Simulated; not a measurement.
# SiC/MoS2/Hf: a contact from a semiconductor to a metal

Aim: where the metal's Fermi level sits in the semiconductor's gap in SiC/MoS2/Hf, and what the stack passes. The semiconductor is SiC zinc blende(111), undoped, with its far face capped by hydrogen, and the metal is Hf hcp(0001), with MoS2 3R layers between them (two layers in the relaxed core). After relaxation the nearest pair at the metal is Hf–S at 2.60 Å, along the normal. The common net has a side of 3.097 Å, which strains the semiconductor by +0.0 %, the layer between by -2.3 % and the metal by -3.2 %, against typed lattice constants near PBE's. The first steps treat the bulk crystals alone.

Calculated with an electronic-structure code; PBE+D3(BJ) DFT, plane waves, PAW files, in the first sound run; inputs show where later runs differ.

## Step 1: The starting structure

The structure is cubic, space group F-43m (No. 216). The conventional cell has a = 4.380 Å, b = 4.380 Å, c = 4.380 Å, α = 90.00°, β = 90.00°, γ = 90.00°. Nearest to Si lie 4 C at 1.90 Å. C has 4 Si at 1.90 Å nearest. Farther neighbours are not listed.

## Step 2: Layer spacing of the electrode, 6 atoms, electrode SiC zinc blende(111)

The electrode is held to the junction's net and relaxed along the normal; its spacing is used for the ideal lead layers.

File input.yaml:

```yaml
crystal:
  lattice:
    - [3.097, 0.0, 0.0]
    - [-1.5485, 2.6820806755, 0.0]
    - [0.0, 0.0, 7.5866014998]
  atoms:
    - { symbol: Si, position: [0.0, 0.0, 0.0] }
    - { symbol: C, position: [0.0, 0.0, 0.25] }
    - { symbol: Si, position: [0.3333333333, 0.6666666667, 0.3333333333] }
    - { symbol: C, position: [0.3333333333, 0.6666666667, 0.5833333333] }
    - { symbol: Si, position: [0.6666666667, 0.3333333333, 0.6666666667] }
    - { symbol: C, position: [0.6666666667, 0.3333333333, 0.9166666667] }
kpoints:
  mp_grid: { grid: [12, 12, 4] }
scf:
  occupations: { method: fermi_dirac, width: 0.1 }
  max_iter: 150
hamiltonian:
  xc: pbe
  dispersion: d3bj
relax:
  f_tol: 0.01
  max_steps: 40
  cell: { fix: [a, b, angles] }
```

Started as:

```
> dft run input.yaml --threads 4 --pin off --max-ram 16384MiB --backend cpu --events-out ev --progress --plain --runs-dir out
```

Numbers of over 12 decimals in the logs are rounded to 6 here.

What it wrote:

```text
Engine: dft, aarch64-unknown-linux-gnu
Pseudopotentials: kind: paw
Pseudopotential: Si, paw, valence charge 4, recommended cutoff 420 eV (normal), Si.paw
Pseudopotential: C, paw, valence charge 4, recommended cutoff 420 eV (normal), C.paw
Functional definition: PBE
  parameter kappa = 0.804
  parameter beta = 0.066725
  exchange = pbe_x(kappa = kappa, mu = beta*pi^2/3)
  correlation = pbe_c(beta = beta)
Crystal: 6 atoms, lattice volume = 63.017 Å³
Basis set: ecut = 420 eV, 1225 PW (Γ), exchange–correlation on 48×48×108 points (8 copies of the dense FFT grid, shifted against one another)
Bands: 18, of which v1, the nominal top of the filled ones, is band 12 counted from 1 (11 counted from 0)
Symmetry: 18 space group operations
Space group: R3m (ITA 160), of the structure as read, at distance tolerance 4.0e-5 Å
k-points: 69 of 576 (time reversal used)
Non-local potential: Si, projectors of the file, l = 0: 2, l = 1: 2, l = 2: 2
Non-local potential: C, projectors of the file, l = 0: 2, l = 1: 2, l = 2: 1
PAW form: soft (Blöchl's): semilocal exchange-correlation on the pseudo side does not see the compensation charge
PAW one-centre angular grid: Si, 110 points (default); XC on 64 Gauss nodes
PAW one-centre angular grid: C, 110 points (default); XC on 64 Gauss nodes
Initial density: superposition of atomic densities (neutral atoms: chi_scale 0, normalization atom), corrected by the library's trained network
Initial wavefunctions: pseudopotential atomic-orbital guess
Functional: x = pbe(κ = 0.804, μ = 0.219515), c = pbe(β = 0.066725)
SCF iter   1: F=—  HF=-2663.260620 eV  |F-HF|=—  |Δ(HF+E_count)|=         —  Δρ=2.38e-3  dr2=3.80e-3  ethr=1.77e-3  ⟨swp⟩=5.7  Hψ=7146  notcnv=0
preconditioner: auto → none  [insulator: Δε(μ)=1.348 eV  Ē_g=11.854 eV  σ=0.100 eV  W_gap=1.00  n_scr=4 (ndim 8)  ℏωp=22.9 eV  f_vac=0.000  D(μ)=0.00/eV (n_scr^D=0)  ε∞_Penn≈4.7]
SCF iter   2: F=—  HF=-2663.260552 eV  |F-HF|=—  |Δ(HF+E_count)|=   6.86e-5  Δρ=5.54e-4  dr2=5.85e-5  ethr=1.58e-5  ⟨swp⟩=2.3  Hψ=2590  notcnv=0
SCF iter   3: F=—  HF=-2663.260716 eV  |F-HF|=—  |Δ(HF+E_count)|=   1.65e-4  Δρ=2.58e-4  dr2=1.20e-5  ethr=2.44e-7  ⟨swp⟩=2.8  Hψ=1980  notcnv=0
iter 4 did not close the SCF: its close was put off for the readings that it lacked (scf_convergence_deferred on its scf_iter line)
SCF iter   4: F=-2663.260763 eV  HF=-2663.260762 eV  |F-HF|=1.88e-7  |Δ(HF+E_count)|=   4.61e-5  Δρ=1.36e-5  dr2=5.17e-8  ethr=5.01e-8  ⟨swp⟩=2.0  Hψ=1946  notcnv=0
iter 5 did not close the SCF: its close was put off for the readings that it lacked (scf_convergence_deferred on its scf_iter line)
SCF iter   5: F=-2663.260763 eV  HF=-2663.260763 eV  |F-HF|=7.41e-10  |Δ(HF+E_count)|=   2.12e-7  Δρ=1.49e-6  dr2=9.24e-10  ethr=2.16e-10  ⟨swp⟩=2.0  Hψ=1968  notcnv=0
SCF iter   6: F=-2663.260763 eV  HF=-2663.260763 eV  |F-HF|=3.05e-11  |Δ(HF+E_count)|=  8.72e-10  Δρ=2.40e-7  dr2=2.16e-11  ethr=3.85e-12  ⟨swp⟩=1.4  Hψ=3467  notcnv=0
SCF 1 converged in 6 iterations: F = -2663.260763 eV  dr2 = 2.16e-11
  greatest PAW one-centre occupation: 0.643 electrons in one spin orbital (limit 2), on the C atom at site 5 (counted from 0), in its partial waves of l = 0
relax step   1: F+E_penalty+E_count = -2663.26076253 eV  Δ(F+E_penalty+E_count) = +0.000e0 eV  max|allowed force component| = 5.992e-4 eV/Å  Δτ_max = 0.0000 Å  P = -4.555 GPa  Ω = 63.017 Å³  fix = [a, b, alpha, beta, gamma]  reactions: a -4.542, b -4.542 GPa  (6 SCF iters, dr2 threshold 1.00e-7 eV, accepted)
Crystal: 6 atoms, lattice volume = 62.565 Å³
Basis set: ecut = 420 eV, 1213 PW (Γ), exchange–correlation on 48×48×108 points (8 copies of the dense FFT grid, shifted against one another)
Initial density: handed on by an earlier stage of this run
Initial wavefunctions: those handed on with the density
iter 1 solved again at ethr=1.15e-5 eV; its pass at ethr=3.10e-3 eV (dr2=2.77e-3 eV) is discarded
SCF iter   1: F=—  HF=-2663.269685 eV  |F-HF|=—  |Δ(HF+E_count)|=         —  Δρ=2.01e-3  dr2=2.86e-3  ethr=1.15e-5  ⟨swp⟩=2.8  Hψ=7187  notcnv=0
preconditioner: auto → none  [insulator: Δε(μ)=1.332 eV  Ē_g=11.925 eV  σ=0.100 eV  W_gap=1.00  n_scr=4 (ndim 8)  ℏωp=23.0 eV  f_vac=0.000  D(μ)=0.00/eV (n_scr^D=0)  ε∞_Penn≈4.7]
SCF iter   2: F=—  HF=-2663.268826 eV  |F-HF|=—  |Δ(HF+E_count)|=   8.59e-4  Δρ=4.85e-4  dr2=1.13e-4  ethr=1.15e-5  ⟨swp⟩=2.1  Hψ=1886  notcnv=0
SCF iter   3: F=—  HF=-2663.268824 eV  |F-HF|=—  |Δ(HF+E_count)|=   2.03e-6  Δρ=1.54e-4  dr2=7.55e-6  ethr=4.73e-7  ⟨swp⟩=2.2  Hψ=2070  notcnv=0
iter 4 did not close the SCF: its close was put off for the readings that it lacked (scf_convergence_deferred on its scf_iter line)
SCF iter   4: F=-2663.268825 eV  HF=-2663.268825 eV  |F-HF|=1.08e-7  |Δ(HF+E_count)|=   1.43e-6  Δρ=2.11e-5  dr2=1.06e-7  ethr=3.15e-8  ⟨swp⟩=2.0  Hψ=2070  notcnv=0
iter 5 did not close the SCF: its close was put off for the readings that it lacked (scf_convergence_deferred on its scf_iter line)
SCF iter   5: F=-2663.268825 eV  HF=-2663.268825 eV  |F-HF|=1.18e-9  |Δ(HF+E_count)|=   1.19e-7  Δρ=1.90e-6  dr2=1.07e-9  ethr=4.43e-10  ⟨swp⟩=2.5  Hψ=2020  notcnv=0
SCF iter   6: F=-2663.268825 eV  HF=-2663.268825 eV  |F-HF|=1.36e-11  |Δ(HF+E_count)|=   1.42e-9  Δρ=1.93e-7  dr2=9.33e-12  ethr=4.48e-12  ⟨swp⟩=1.0  Hψ=3516  notcnv=0
SCF 2 converged in 6 iterations: F = -2663.268825 eV  dr2 = 9.33e-12
  greatest PAW one-centre occupation: 0.644 electrons in one spin orbital (limit 2), on the C atom at site 5 (counted from 0), in its partial waves of l = 0
relax step   2: F+E_penalty+E_count = -2663.26882530 eV  Δ(F+E_penalty+E_count) = -8.063e-3 eV  max|allowed force component| = 5.768e-2 eV/Å  Δτ_max = 0.0033 Å  P = -3.047 GPa  Ω = 62.565 Å³  energy of the carried Pulay correction = +8.085e-4 eV  fix = [a, b, alpha, beta, gamma]  reactions: a -4.094, b -4.094 GPa  (6 SCF iters, dr2 threshold 6.00e-7 eV, accepted)
Crystal: 6 atoms, lattice volume = 62.492 Å³
iter 1 solved again at ethr=3.71e-7 eV; its pass at ethr=3.10e-3 eV (dr2=8.91e-5 eV) is discarded
SCF iter   1: F=—  HF=-2663.269323 eV  |F-HF|=—  |Δ(HF+E_count)|=         —  Δρ=3.84e-4  dr2=9.75e-5  ethr=3.71e-7  ⟨swp⟩=2.8  Hψ=6924  notcnv=0
preconditioner: auto → none  [insulator: Δε(μ)=1.306 eV  Ē_g=11.926 eV  σ=0.100 eV  W_gap=1.00  n_scr=4 (ndim 8)  ℏωp=23.0 eV  f_vac=0.000  D(μ)=0.00/eV (n_scr^D=0)  ε∞_Penn≈4.7]
SCF iter   2: F=—  HF=-2663.269301 eV  |F-HF|=—  |Δ(HF+E_count)|=   2.19e-5  Δρ=9.94e-5  dr2=4.61e-6  ethr=3.71e-7  ⟨swp⟩=2.1  Hψ=1891  notcnv=0
iter 3 did not close the SCF: its close was put off for the readings that it lacked (scf_convergence_deferred on its scf_iter line)
SCF iter   3: F=-2663.269300 eV  HF=-2663.269300 eV  |F-HF|=9.93e-9  |Δ(HF+E_count)|=   1.41e-6  Δρ=2.48e-5  dr2=1.96e-7  ethr=1.92e-8  ⟨swp⟩=2.7  Hψ=2085  notcnv=0
iter 4 did not close the SCF: its close was put off for the readings that it lacked (scf_convergence_deferred on its scf_iter line)
SCF iter   4: F=-2663.269300 eV  HF=-2663.269300 eV  |F-HF|=3.39e-9  |Δ(HF+E_count)|=   3.68e-9  Δρ=4.71e-6  dr2=5.79e-9  ethr=8.15e-10  ⟨swp⟩=2.1  Hψ=2074  notcnv=0
iter 5 did not close the SCF: its close was put off for the readings that it lacked (scf_convergence_deferred on its scf_iter line)
SCF iter   5: F=-2663.269300 eV  HF=-2663.269300 eV  |F-HF|=1.15e-10  |Δ(HF+E_count)|=   3.78e-9  Δρ=5.50e-7  dr2=9.89e-11  ethr=2.41e-11  ⟨swp⟩=2.9  Hψ=2202  notcnv=0
SCF iter   6: F=-2663.269300 eV  HF=-2663.269300 eV  |F-HF|=4.55e-12  |Δ(HF+E_count)|=  1.29e-10  Δρ=8.87e-8  dr2=2.14e-12  ethr=1.00e-12  ⟨swp⟩=1.0  Hψ=3586  notcnv=0
SCF 3 converged in 6 iterations: F = -2663.269300 eV  dr2 = 2.14e-12
relax step   3: F+E_penalty+E_count = -2663.26929957 eV  Δ(F+E_penalty+E_count) = -4.743e-4 eV  max|allowed force component| = 3.655e-2 eV/Å  Δτ_max = 0.0003 Å  P = -2.797 GPa  Ω = 62.492 Å³  energy of the carried Pulay correction = +9.389e-4 eV  fix = [a, b, alpha, beta, gamma]  reactions: a -4.074, b -4.074 GPa  (6 SCF iters, dr2 threshold 6.00e-7 eV, accepted)
[...]
relax step   4: F+E_penalty+E_count = -2663.26942675 eV  Δ(F+E_penalty+E_count) = -1.272e-4 eV  max|allowed force component| = 3.366e-5 eV/Å  Δτ_max = 0.0009 Å  P = -2.755 GPa  Ω = 62.481 Å³  energy of the carried Pulay correction = +9.581e-4 eV  fix = [a, b, alpha, beta, gamma]  reactions: a -4.132, b -4.132 GPa  (6 SCF iters, dr2 threshold 1.46e-7 eV, accepted)
Initial wavefunctions: pseudopotential atomic-orbital guess (no wavefunctions were taken with the density)
iter 1 solved again at ethr=7.85e-8 eV; its pass at ethr=3.10e-3 eV (dr2=1.88e-5 eV) is discarded
SCF iter   1: F=—  HF=-2663.268558 eV  |F-HF|=—  |Δ(HF+E_count)|=         —  Δρ=4.28e-5  dr2=1.56e-7  ethr=7.85e-8  ⟨swp⟩=3.0  Hψ=10468  notcnv=0
preconditioner: auto → none  [insulator: Δε(μ)=1.310 eV  Ē_g=11.926 eV  σ=0.100 eV  W_gap=1.00  n_scr=4 (ndim 8)  ℏωp=23.0 eV  f_vac=0.000  D(μ)=0.00/eV (n_scr^D=0)  ε∞_Penn≈4.7]
SCF iter   2: F=—  HF=-2663.268567 eV  |F-HF|=—  |Δ(HF+E_count)|=   8.47e-6  Δρ=2.16e-5  dr2=3.44e-8  ethr=6.49e-10  ⟨swp⟩=2.0  Hψ=2064  notcnv=0
SCF iter   3: F=—  HF=-2663.268567 eV  |F-HF|=—  |Δ(HF+E_count)|=   1.42e-7  Δρ=3.02e-6  dr2=1.10e-9  ethr=1.43e-10  ⟨swp⟩=2.0  Hψ=2041  notcnv=0
SCF iter   4: F=—  HF=-2663.268567 eV  |F-HF|=—  |Δ(HF+E_count)|=   2.63e-9  Δρ=5.21e-7  dr2=6.32e-11  ethr=4.58e-12  ⟨swp⟩=2.2  Hψ=2003  notcnv=0
iter 5 did not close the SCF: its close was put off for the readings that it lacked (scf_convergence_deferred on its scf_iter line)
SCF iter   5: F=-2663.268567 eV  HF=-2663.268567 eV  |F-HF|=1.36e-12  |Δ(HF+E_count)|=  3.64e-11  Δρ=9.57e-8  dr2=2.11e-12  ethr=1.00e-12  ⟨swp⟩=1.0  Hψ=1242  notcnv=0
SCF iter   6: F=-2663.268567 eV  HF=-2663.268567 eV  |F-HF|=4.55e-13  |Δ(HF+E_count)|=  1.36e-12  Δρ=1.39e-8  dr2=3.87e-14  ethr=1.00e-12  ⟨swp⟩=2.3  Hψ=3641  notcnv=0
SCF 5 converged in 6 iterations: F = -2663.268567 eV  dr2 = 3.87e-14
relax step   5: F+E_penalty+E_count = -2663.26856672 eV  Δ(F+E_penalty+E_count) = +8.600e-4 eV  max|allowed force component| = 2.371e-5 eV/Å  Δτ_max = 0.0000 Å  P = -2.779 GPa  Ω = 62.481 Å³  fix = [a, b, alpha, beta, gamma]  reactions: a -4.147, b -4.147 GPa  stress off target by 4.38e-2 GPa on what of the cell is left free  SCF on the basis re-selected at this cell (its energy is not comparable with the rows above)  (6 SCF iters)
basis re-selected at this cell: Δ(F+E_penalty+E_count) = +8.600e-4 eV, ΔP = -0.024 GPa vs the last step (what re-selecting the basis moved, of the pressure what is left beyond the Pulay correction that the steps carried, after the strain that the cell walked since its last selection, with what the two solves' SCF thresholds leave and, on support functions, any second-order correction that the steps lacked; it is no m [...]
SCF converged after 6 iterations
Free energy (F): -2663.268567 eV
Harris-Foulkes:  -2663.268567 eV  (|F-HF|=4.55e-13)
Internal energy: -2663.268509 eV  (E = F + TS)
E sigma→0 (E₀):  -2663.268538 eV
Entropy (-TS):   -0.000058 eV (-0.010 meV/atom)
Fermi energy:    10.176135 eV
--- Per-component energies (eV) ---
  E_band       = 84.528992
  E_kinetic    = 406.109927
  E_local      = -314.411680  (includes V_loc(G=0)·N_el)
  E_nonlocal   = 155.304386
  E_hartree    = 96.363201
  E_xc         = -316.159897
  E_vxc        = -327.654188  (∫ρ·V_xc dr)
  E_paw        = -1836.181370  (= ΣΔE_a)
  E_vpaw       = -27.545893  (= ΣTr[D̂ρ^β])
  E_aug_tail   = 0.000035  (compensation charges beyond the density's cutoff)
  E_ewald      = -852.497800
  E_disp       = -1.795312  (pairwise vdW)
  E_smearing   = -0.000058  (= −TS)
  E_closure    = 0.000000  (closes the sum)
  Σ components = -2663.268567   (vs F -2663.268567, Δ=0.00e0)
--- Forces (eV/Å), atoms counted from 1 ---
  atom   1  Si     0.00000000    -0.00000000     0.00002384
  atom   2  C     -0.00000000     0.00000000    -0.00002357
  atom   3  Si     0.00000000    -0.00000000     0.00002384
  atom   4  C     -0.00000000     0.00000000    -0.00002357
  atom   5  Si     0.00000000    -0.00000000     0.00002384
  atom   6  C     -0.00000000     0.00000000    -0.00002357
  max |Σ_I F_I| component: 8.04e-7 eV/Å
--- Stress (GPa, compression-positive) ---
       -4.146619      -0.000000      -0.000000
       -0.000000      -4.146619       0.000000
       -0.000000       0.000000      -0.043772
  P = ⅓ Tr σ = -2.7790 GPa (-27.790 kbar)
--- Relaxed structure (4 steps of the walk, 4 accepted, 1 SCFs on fresh bases) ---
  F+E_penalty+E_count = -2663.26856672 eV   max|allowed force component| = 2.371e-5 eV/Å   (the final SCF, on the basis selected at the relaxed cell)
  cell:  # Å, volume = 62.4813 Å³
    - [3.097000, 0, 0]
    - [-1.548500, 2.682081, 0]
    - [0, 0, 7.522069]
  atoms:
    - { symbol: Si, position: [-1.0254456951337849e-19, 0, -0.000279885] }
    - { symbol: C, position: [1.0254456951337851e-19, 0, 0.250280] }
    - { symbol: Si, position: [0.333333, 0.666667, 0.333053] }
    - { symbol: C, position: [0.333333, 0.666667, 0.583613] }
    - { symbol: Si, position: [0.666667, 0.333333, 0.666387] }
    - { symbol: C, position: [0.666667, 0.333333, 0.916947] }
```

Run time: 10 s. Hardware: 4 threads of Arm Neoverse V1, shared host; peak memory 0.43 GiB.

Step by step:

```tsv
step	energy less that of the first step (eV)	largest force component (eV/Å)	pressure (GPa)	volume (Å³)
1	0.0000	0.0006	-4.55	63.02
2	-0.0081	0.0577	-3.05	62.56
3	-0.0085	0.0365	-2.80	62.49
4	-0.0087	0.0000	-2.76	62.48
5*	-0.0078	0.0000	-2.78	62.48
```

Relaxation steps marked * repeat the geometry before them on a plane-wave basis chosen anew for their cell, so energy and pressure can jump there.

Forces are held to the 18 operations that the run works with; a distortion that breaks them can't arise in this run.

```tsv
cell as run	before	after	change
a (Å)	3.097	3.097	-0.0 %
b (Å)	3.097	3.097	-0.0 %
c (Å)	7.587	7.522	-0.9 %
volume (Å³/atom)	10.50	10.41	-0.9 %
```

Final coordinates:

```xyz
6
Lattice="3.0970 0.0000 0.0000 -1.5485 2.6821 0.0000 0.0000 0.0000 7.5221" Properties=species:S:1:pos:R:3 pbc="T T T"
Si    0.0000    0.0000   -0.0021
C     0.0000    0.0000    1.8826
Si    0.0000    1.7881    2.5053
C     0.0000    1.7881    4.3900
Si    1.5485    0.8940    5.0126
C     1.5485    0.8940    6.8973
```

This step gave:

```yaml
free_energy: -2663.2686 eV
fermi_energy: 10.18 eV
pressure: -2.779 GPa
```

The relaxation ends with a largest force component of 2.4e-5 eV/Å.

(Continued in part 2 of 5.)

[Logs are printed without paths, hosts, clocks, repeated set-up lines and the standing remarks that a program may print on its own settings, such as how far it seeks lower states.]

[Hosts, paths, dates, database ids (printed as entryN), source tags and the programs' standing remarks are cut or masked in the printed files.]
